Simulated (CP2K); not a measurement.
# Core excitations of carbonyl fluoride, part 2 of 3

Aim: the absorption lines of gas-phase carbonyl fluoride (C K and F K edges), atom by atom, and how they depend on functional, basis and the core-level correction.

CP2K 2026.2; core excitations of carbonyl fluoride by linear-response TDDFT with core-valence separation.

So far. Step 2 (Relaxing the start structure): The optimisation converged. Bond lengths (Å): O1–C2 1.187, C2–F3 1.342, C2–F4 1.342. Step 4 (GW2X correction, C K edge): Against PBEh(45%) in aug-cc-pVTZ, the leading line moves by +6.41 eV, to 292.04 eV.

### 6. GW2X correction, F K edge

Level of this step: core excitations by linear-response TDDFT with core-valence separation, all-electron GAPW, PBEh(45%), GW2X correction of the core level (CP2K).

Changed: GW2X switched on. The orbitals of the earlier run with this functional and basis are copied in, so most of the SCF is skipped.

The input, run.inp:

```
&GLOBAL
  PROJECT mol
  RUN_TYPE ENERGY
  PRINT_LEVEL LOW
  PREFERRED_DIAG_LIBRARY SCALAPACK
&END GLOBAL
&FORCE_EVAL
  &DFT
    BASIS_SET_FILE_NAME EMSL_BASIS_SETS
    POTENTIAL_FILE_NAME POTENTIAL
    AUTO_BASIS RI_XAS MEDIUM
    CHARGE 0
    &MGRID
      CUTOFF 300
      REL_CUTOFF 50
      NGRIDS 5
    &END MGRID
    &QS
      METHOD GAPW
    &END QS
    &POISSON
      PERIODIC NONE
      PSOLVER WAVELET
    &END POISSON
    &SCF
      SCF_GUESS RESTART
      EPS_SCF 1.0E-07
      MAX_SCF 60
    &END SCF
    &XC
      &XC_FUNCTIONAL
        &HYB_GGA_XC_PBEH
          _BETA 0.45
        &END HYB_GGA_XC_PBEH
      &END XC_FUNCTIONAL
      &HF
        FRACTION 0.45
        &MEMORY
          MAX_MEMORY 3000
        &END MEMORY
      &END HF
    &END XC
    &XAS_TDP
      &DONOR_STATES
        DEFINE_EXCITED BY_INDEX
        ATOM_LIST 3
        STATE_TYPES 1s
        N_SEARCH 4
        LOCALIZE
      &END DONOR_STATES
      TAMM_DANCOFF T
      N_EXCITED 30
      GRID F 150 200
      &KERNEL
        RI_REGION 3
        &XC_FUNCTIONAL
          &HYB_GGA_XC_PBEH
            _BETA 0.45
          &END HYB_GGA_XC_PBEH
        &END XC_FUNCTIONAL
        &EXACT_EXCHANGE
          FRACTION 0.45
        &END EXACT_EXCHANGE
      &END KERNEL
      &GW2X
      &END GW2X
    &END XAS_TDP
    &LOCALIZE
    &END LOCALIZE
  &END DFT
  &SUBSYS
    &CELL
      ABC 10 10 10
      PERIODIC NONE
    &END CELL
    &TOPOLOGY
      &CENTER_COORDINATES
      &END CENTER_COORDINATES
    &END TOPOLOGY
    &COORD
      O    -0.190915    1.256660   -0.198002
      C    -0.014126    0.097342   -0.015525
      F     1.046076   -0.618361   -0.422345
      F    -0.841036   -0.735641    0.635873
    &END COORD
    &KIND O
      BASIS_SET aug-cc-pVTZ
      POTENTIAL ALL
    &END KIND
    &KIND C
      BASIS_SET aug-cc-pVTZ
      POTENTIAL ALL
    &END KIND
    &KIND F
      BASIS_SET aug-cc-pVTZ
      POTENTIAL ALL
    &END KIND
  &END SUBSYS
&END FORCE_EVAL
```

Launch:

```sh
$ OMP_NUM_THREADS=2 cp2k.psmp -i run.inp -o run.out
```

Numbers of over 12 decimals in the logs are rounded to 6 here.

The program printed:

```text
 [... SCF ...]
 Total energy:                                              -312.829752
 [...]
  # Start of calculations for donor state of type 1s for atom   3 of kind F
    The following localized MO(s) have been associated with the donor state(s)
    based on the overlap with the components of a minimal STO basis:
                                             Spin   MO index     overlap(sum)
                                                1          1          0.99909
[...]
4                        0.000029
      Final GW2X shift for this donor MO (eV):   4.451886
    Calculations done:
    First singlet XAS excitation energy (eV):                687.543405
    Ionization potentials for XPS (GW2X):                    692.165685
  !===========================================================================!
  !     End of TDDFPT driven X-rays absorption spectroscopy calculations      !
  !===========================================================================!
 ENERGY| Total FORCE_EVAL ( QS ) energy [hartree]           -311.719591
```

It took 23 s on 2 threads of Arm Neoverse V1, shared host; peak memory 2 GiB.

The closing ENERGY line (-311.720 Ha) differs from the SCF total energy (-312.830 Ha); it is printed after the GW2X step and isn't used here.

Against PBEh(45%) in aug-cc-pVTZ, the leading line moves by +4.45 eV, to 687.54 eV.

| atom | GW2X shift (eV) | core ionisation energy (eV) | leading line (eV) | term value (eV) |
| --- | --- | --- | --- | --- |
| F3 | 4.45 | 692.17 | 687.54 | 4.63 |

### 7. Another functional, C K edge

Changed: functional from PBEh(45%) to BHandHLYP.

The input, run.inp:

```
&GLOBAL
  PROJECT mol
  RUN_TYPE ENERGY
  PRINT_LEVEL LOW
  PREFERRED_DIAG_LIBRARY SCALAPACK
&END GLOBAL
&FORCE_EVAL
  &DFT
    BASIS_SET_FILE_NAME EMSL_BASIS_SETS
    POTENTIAL_FILE_NAME POTENTIAL
    AUTO_BASIS RI_XAS MEDIUM
    CHARGE 0
    &MGRID
      CUTOFF 300
      REL_CUTOFF 50
      NGRIDS 5
    &END MGRID
    &QS
      METHOD GAPW
    &END QS
    &POISSON
      PERIODIC NONE
      PSOLVER WAVELET
    &END POISSON
    &SCF
      SCF_GUESS ATOMIC
      EPS_SCF 1.0E-07
      MAX_SCF 60
    &END SCF
    &XC
      &XC_FUNCTIONAL
        &HYB_GGA_XC_BHANDHLYP
        &END HYB_GGA_XC_BHANDHLYP
      &END XC_FUNCTIONAL
      &HF
        FRACTION 0.5
        &MEMORY
          MAX_MEMORY 3000
        &END MEMORY
      &END HF
    &END XC
    &XAS_TDP
      &DONOR_STATES
        DEFINE_EXCITED BY_INDEX
        ATOM_LIST 2
        STATE_TYPES 1s
        N_SEARCH 4
        LOCALIZE
      &END DONOR_STATES
      TAMM_DANCOFF T
      N_EXCITED 30
      GRID C 150 200
      &KERNEL
        RI_REGION 3
        &XC_FUNCTIONAL
          &HYB_GGA_XC_BHANDHLYP
          &END HYB_GGA_XC_BHANDHLYP
        &END XC_FUNCTIONAL
        &EXACT_EXCHANGE
          FRACTION 0.5
        &END EXACT_EXCHANGE
      &END KERNEL
    &END XAS_TDP
    &LOCALIZE
    &END LOCALIZE
  &END DFT
  &SUBSYS
    &CELL
      ABC 10 10 10
      PERIODIC NONE
    &END CELL
    &TOPOLOGY
      &CENTER_COORDINATES
      &END CENTER_COORDINATES
    &END TOPOLOGY
    &COORD
      O    -0.190915    1.256660   -0.198002
      C    -0.014126    0.097342   -0.015525
      F     1.046076   -0.618361   -0.422345
      F    -0.841036   -0.735641    0.635873
    &END COORD
    &KIND O
      BASIS_SET aug-cc-pVTZ
      POTENTIAL ALL
    &END KIND
    &KIND C
      BASIS_SET aug-cc-pVTZ
      POTENTIAL ALL
    &END KIND
    &KIND F
      BASIS_SET aug-cc-pVTZ
      POTENTIAL ALL
    &END KIND
  &END SUBSYS
&END FORCE_EVAL
```

The program printed:

```text
 [... SCF ...]
 Total energy:                                              -313.007655
 [...]
  # Start of calculations for donor state of type 1s for atom   2 of kind C
    The following localized MO(s) have been associated with the donor state(s)
    based on the overlap with the components of a minimal STO basis:
                                             Spin   MO index     overlap(sum)
                                                1          4          1.00498
    The next best overlap for spin 1 is 0.00000 for MO with index    1
    Mulliken population analysis retricted to the associated MO(s) yields:
                                                  Spin  MO index     charge
                                                     1         4      1.006
    Calculations done:
    First singlet XAS excitation energy (eV):                287.564113
  !===========================================================================!
  !     End of TDDFPT driven X-rays absorption spectroscopy calculations      !
  !===========================================================================!
 ENERGY| Total FORCE_EVAL ( QS ) energy [hartree]           -313.007655
```

The job ended after 45 s (2 threads; peak memory 1.8 GiB; 80 s of CPU time).

Against PBEh(45%) in aug-cc-pVTZ, the leading line moves by +1.93 eV, to 287.56 eV; the strength of C2's goes from 0.0901 to 0.0945. The next line of C2 over the strength cut lies 4.05 eV higher, against 3.91.

### 8. Another functional, F K edge

Changed: functional from PBEh(45%) to PBE0.

The input, run.inp:

```
&GLOBAL
  PROJECT mol
  RUN_TYPE ENERGY
  PRINT_LEVEL LOW
  PREFERRED_DIAG_LIBRARY SCALAPACK
&END GLOBAL
&FORCE_EVAL
  &DFT
    BASIS_SET_FILE_NAME EMSL_BASIS_SETS
    POTENTIAL_FILE_NAME POTENTIAL
    AUTO_BASIS RI_XAS MEDIUM
    CHARGE 0
    &MGRID
      CUTOFF 300
      REL_CUTOFF 50
      NGRIDS 5
    &END MGRID
    &QS
      METHOD GAPW
    &END QS
    &POISSON
      PERIODIC NONE
      PSOLVER WAVELET
    &END POISSON
    &SCF
      SCF_GUESS ATOMIC
      EPS_SCF 1.0E-07
      MAX_SCF 60
    &END SCF
    &XC
      &XC_FUNCTIONAL
        &HYB_GGA_XC_PBEH
        &END HYB_GGA_XC_PBEH
      &END XC_FUNCTIONAL
      &HF
        FRACTION 0.25
        &MEMORY
          MAX_MEMORY 3000
        &END MEMORY
      &END HF
    &END XC
    &XAS_TDP
      &DONOR_STATES
        DEFINE_EXCITED BY_INDEX
        ATOM_LIST 3
        STATE_TYPES 1s
        N_SEARCH 4
        LOCALIZE
      &END DONOR_STATES
      TAMM_DANCOFF T
      N_EXCITED 30
      GRID F 150 200
      &KERNEL
        RI_REGION 3
        &XC_FUNCTIONAL
          &HYB_GGA_XC_PBEH
          &END HYB_GGA_XC_PBEH
        &END XC_FUNCTIONAL
        &EXACT_EXCHANGE
          FRACTION 0.25
        &END EXACT_EXCHANGE
      &END KERNEL
    &END XAS_TDP
    &LOCALIZE
    &END LOCALIZE
  &END DFT
  &SUBSYS
    &CELL
      ABC 10 10 10
      PERIODIC NONE
    &END CELL
    &TOPOLOGY
      &CENTER_COORDINATES
      &END CENTER_COORDINATES
    &END TOPOLOGY
    &COORD
      O    -0.190915    1.256660   -0.198002
      C    -0.014126    0.097342   -0.015525
      F     1.046076   -0.618361   -0.422345
      F    -0.841036   -0.735641    0.635873
    &END COORD
    &KIND O
      BASIS_SET aug-cc-pVTZ
      POTENTIAL ALL
    &END KIND
    &KIND C
      BASIS_SET aug-cc-pVTZ
      POTENTIAL ALL
    &END KIND
    &KIND F
      BASIS_SET aug-cc-pVTZ
      POTENTIAL ALL
    &END KIND
  &END SUBSYS
&END FORCE_EVAL
```

The program printed:

```text
 [... SCF ...]
 Total energy:                                              -312.834054
 [...]
  # Start of calculations for donor state of type 1s for atom   3 of kind F
    The following localized MO(s) have been associated with the donor state(s)
    based on the overlap with the components of a minimal STO basis:
                                             Spin   MO index     overlap(sum)
                                                1          1          0.99893
    The next best overlap for spin 1 is 0.00000 for MO with index    1
    Mulliken population analysis retricted to the associated MO(s) yields:
                                                  Spin  MO index     charge
                                                     1         1      0.999
    Calculations done:
    First singlet XAS excitation energy (eV):                673.019984
  !===========================================================================!
  !     End of TDDFPT driven X-rays absorption spectroscopy calculations      !
  !===========================================================================!
 ENERGY| Total FORCE_EVAL ( QS ) energy [hartree]           -312.834054
```

Wall time 41 s (2 threads); peak memory 1.8 GiB; 72 s of CPU time.

Against PBEh(45%) in aug-cc-pVTZ, the leading line moves by -10.07 eV, to 673.02 eV; the strength of F3's goes from 0.0137 to 0.0110. The next line of F3 over the strength cut lies 1.27 eV higher, against 0.64.

### 9. Another basis, C K edge

Changed: basis from aug-cc-pVTZ to pc-2.

The input, run.inp:

```
&GLOBAL
  PROJECT mol
  RUN_TYPE ENERGY
  PRINT_LEVEL LOW
  PREFERRED_DIAG_LIBRARY SCALAPACK
&END GLOBAL
&FORCE_EVAL
  &DFT
    BASIS_SET_FILE_NAME EMSL_BASIS_SETS
    POTENTIAL_FILE_NAME POTENTIAL
    AUTO_BASIS RI_XAS MEDIUM
    CHARGE 0
    &MGRID
      CUTOFF 300
      REL_CUTOFF 50
      NGRIDS 5
    &END MGRID
    &QS
      METHOD GAPW
    &END QS
    &POISSON
      PERIODIC NONE
      PSOLVER WAVELET
    &END POISSON
    &SCF
      SCF_GUESS ATOMIC
      EPS_SCF 1.0E-07
      MAX_SCF 60
    &END SCF
    &XC
      &XC_FUNCTIONAL
        &HYB_GGA_XC_PBEH
          _BETA 0.45
        &END HYB_GGA_XC_PBEH
      &END XC_FUNCTIONAL
      &HF
        FRACTION 0.45
        &MEMORY
          MAX_MEMORY 3000
        &END MEMORY
      &END HF
    &END XC
    &XAS_TDP
      &DONOR_STATES
        DEFINE_EXCITED BY_INDEX
        ATOM_LIST 2
        STATE_TYPES 1s
        N_SEARCH 4
        LOCALIZE
      &END DONOR_STATES
      TAMM_DANCOFF T
      N_EXCITED 30
      GRID C 150 200
      &KERNEL
        RI_REGION 3
        &XC_FUNCTIONAL
          &HYB_GGA_XC_PBEH
            _BETA 0.45
          &END HYB_GGA_XC_PBEH
        &END XC_FUNCTIONAL
        &EXACT_EXCHANGE
          FRACTION 0.45
        &END EXACT_EXCHANGE
      &END KERNEL
    &END XAS_TDP
    &LOCALIZE
    &END LOCALIZE
  &END DFT
  &SUBSYS
    &CELL
      ABC 10 10 10
      PERIODIC NONE
    &END CELL
    &TOPOLOGY
      &CENTER_COORDINATES
      &END CENTER_COORDINATES
    &END TOPOLOGY
    &COORD
      O    -0.190915    1.256660   -0.198002
      C    -0.014126    0.097342   -0.015525
      F     1.046076   -0.618361   -0.422345
      F    -0.841036   -0.735641    0.635873
    &END COORD
    &KIND O
      BASIS_SET pc-2
      POTENTIAL ALL
    &END KIND
    &KIND C
      BASIS_SET pc-2
      POTENTIAL ALL
    &END KIND
    &KIND F
      BASIS_SET pc-2
      POTENTIAL ALL
    &END KIND
  &END SUBSYS
&END FORCE_EVAL
```

The program printed:

```text
 [... SCF ...]
 Total energy:                                              -312.840685
 [...]
  # Start of calculations for donor state of type 1s for atom   2 of kind C
    The following localized MO(s) have been associated with the donor state(s)
    based on the overlap with the components of a minimal STO basis:
                                             Spin   MO index     overlap(sum)
                                                1          4          0.99733
    The next best overlap for spin 1 is 0.00000 for MO with index    1
    Mulliken population analysis retricted to the associated MO(s) yields:
                                                  Spin  MO index     charge
                                                     1         4      0.998
    Calculations done:
    First singlet XAS excitation energy (eV):                285.693830
  !===========================================================================!
  !     End of TDDFPT driven X-rays absorption spectroscopy calculations      !
  !===========================================================================!
 ENERGY| Total FORCE_EVAL ( QS ) energy [hartree]           -312.840685
```

It took 24 s on 2 threads; peak memory 1.1 GiB.

Against PBEh(45%) in aug-cc-pVTZ, the leading line moves by +0.06 eV, to 285.69 eV. The next line of C2 over the strength cut lies 4.18 eV higher, against 3.91.

```csv
atom,energy (eV),states,"strength, one atom"
C2 (bonded to 2 F and O),285.69,1,0.0918
,289.87,1,0.0190
,292.37,1,0.1102
,294.62,1,0.0079
```

(Continued in part 3 of 3.)

[Banner, clock and machine lines of the logs are left out without a mark of their own.]

[Logs are printed without paths, hosts, clocks, repeated set-up lines and the standing remarks that a program may print on its own settings, such as how far it seeks lower states.]

[Hosts, paths, dates, database ids (printed as entryN), source tags and the programs' standing remarks are cut or masked in the printed files.]
